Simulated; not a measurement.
# Calculated records

## 2H-VSeTe bilayer (2H stacking) in a perpendicular field

The cell holds 6 atoms: 2 Te, 2 V and 2 Se. Its edges and angles: a = 3.460 Å, b = 3.460 Å, c = 27.869 Å, α = 90.0°, β = 90.0°, γ = 120.0°. Regions: layer 1: 2H-VSeTe, 3 atoms (1 Te, 1 V and 1 Se); layer 2: 2H-VSeTe, 3 atoms (1 Te, 1 V and 1 Se). Vacuum lies along c.

```yaml
method: plane-wave DFT, PBE+U-D3(BJ), built-in PAW (and 1 further level or step)
program: unnamed code
settings_of_one_run: cutoff 420 eV, 18×18×1 k-mesh, smearing width 0.02585 eV, collinear spin, 2 layers, stack 2H-VSeTe bilayer (2H stacking), PAW set soft 2, Hubbard terms V d U_eff 2 eV, starting moments -0.17 1.57 -0.14 0.17 -1.35 0.14 μB
cost: 9 runs, 35 min in all on 4 threads of Intel Xeon Platinum 8488C (Sapphire Rapids), shared host (the runs of this entry)
notes: The run is spin-polarised, with a total moment of 0.20 μB a cell (absolute 4.48). The program’s warnings: filled band counts differ across k points, stability check not made and xc potential rough in thin density. There is no gap over 0.03 eV, with or without the field. Spin-orbit coupling is left out, which matters for the bands of elements this heavy.
gap_without_field: none
work_function_upper_face: 5.33 eV
step_between_the_vacuum_levels: 0.639 eV
equivalent_conductor_thickness_atoms_held: 12.4 Å
```

The induced dipole equals that of a perfect conductor 12.43 Å thick, while the outer atoms lie 9.87 Å apart. The two faces differ: the vacuum level above lies 0.64 eV higher than the one below.

[Logs are printed without paths, hosts, clocks, repeated set-up lines and the standing remarks that a program may print on its own settings, such as how far it seeks lower states.]

[Hosts, paths, dates, database ids (printed as entryN), source tags and the programs' standing remarks are cut or masked in the printed files.]

[Maps of the electrostatic potential energy from the program leave out the sawtooth potential of an applied field or a dipole correction, so their vacuum need not be flat; planar profiles and work functions include it.]
